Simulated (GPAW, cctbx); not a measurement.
# What do these deviations say about the bonding?

Zn3W, I4/mmm (no. 139), a = 3.7305 Å, b = 3.7305 Å, c = 8.4957 Å, α = 90.00°, β = 90.00°, γ = 90.00°.

```
atom  mult.    x    y    z
  W1      2    0    0    0
 Zn1      2  1/2  1/2    0
 Zn2      4  1/2    0  1/4
```

The cell comes from substitution in a known structure type and wasn't matched to any measured phase.

Absolute values of the static structure factors of the conventional cell from DFT (PBE, GPAW) against free spherical atoms, in electrons:

| hkl | d (Å) | free atoms | crystal |
| --- | --- | --- | --- |
| 002 | 4.248 | 82.38 | 82.79 |
| 101 | 3.416 | 80.28 | 80.50 |
| 110 | 2.638 | 77.17 | 77.11 |
| 103 | 2.256 | 74.93 | 74.70 |
| 112 | 2.241 | 261.56 | 260.68 |
| 004 | 2.124 | 257.10 | 256.15 |
| 200 | 1.865 | 245.48 | 244.89 |
| 202 | 1.708 | 70.20 | 70.19 |
| 114 | 1.654 | 69.59 | 69.63 |
| 211 | 1.637 | 69.38 | 69.62 |

**Question.** Which way does charge move, and which reflections show it best?

Project each element's phase sum on the total phase. At low angle |F| should rise if density moves to atoms that scatter in phase and fall if it moves to atoms that scatter against it.

| hkl | W in phase | Zn in phase | change (e) | (%) |
| --- | --- | --- | --- | --- |
| 002 | +2.0 | -2.0 | +0.41 | +0.5 |
| 101 | +2.0 | -2.0 | +0.22 | +0.3 |
| 110 | +2.0 | -2.0 | -0.06 | -0.1 |
| 103 | +2.0 | -2.0 | -0.23 | -0.3 |
| 112 | +2.0 | +6.0 | -0.88 | -0.3 |
| 004 | +2.0 | +6.0 | -0.95 | -0.4 |
| 200 | +2.0 | +6.0 | -0.59 | -0.2 |
| 202 | +2.0 | -2.0 | 0.00 | 0.0 |

Low-angle reflections that set elements apart and change by more than 0.05 e: 002, 101, 110 and 103. The real-space density gives Voronoi charges W -0.04, Zn +0.01 e. The signs that these charges predict hold for 002 and 101 and fail for 110 and 103, so the simple rule can't give the direction here. The reflections see the density near the nuclei and the atoms' change of size and shape; Voronoi cells count what crosses the midplanes.

Wall times of the underlying runs (Zn3W), on shared hosts:

| program | run | level | atoms | k-mesh | cutoff | hardware | wall time |
| --- | --- | --- | --- | --- | --- | --- | --- |
| GPAW | relaxation | PBE | 4 | 5×5×5 | 570 eV | 4 MPI ranks of Intel Xeon Platinum 8488C (Sapphire Rapids) | 88 s |
| GPAW | SCF and density | PBE | 4 | 7×7×7 | 450 eV | 4 MPI ranks of Intel Xeon Platinum 8488C (Sapphire Rapids) | 23 s |
| cctbx | structure factors | – | – | – | – | 1 thread of Intel Xeon Platinum 8488C (Sapphire Rapids) | 0.26 s |

Each time is that of one step. Some steps read the files of earlier runs, which need not all be listed here.

[Outputs are excerpts: Python notices, other lines and further rows are left out; steps that failed or that the build refused (PBEsol, TPSS) are not shown.]

[Logs are printed without paths, hosts, clocks, repeated set-up lines and the standing remarks that a program may print on its own settings, such as how far it seeks lower states.]
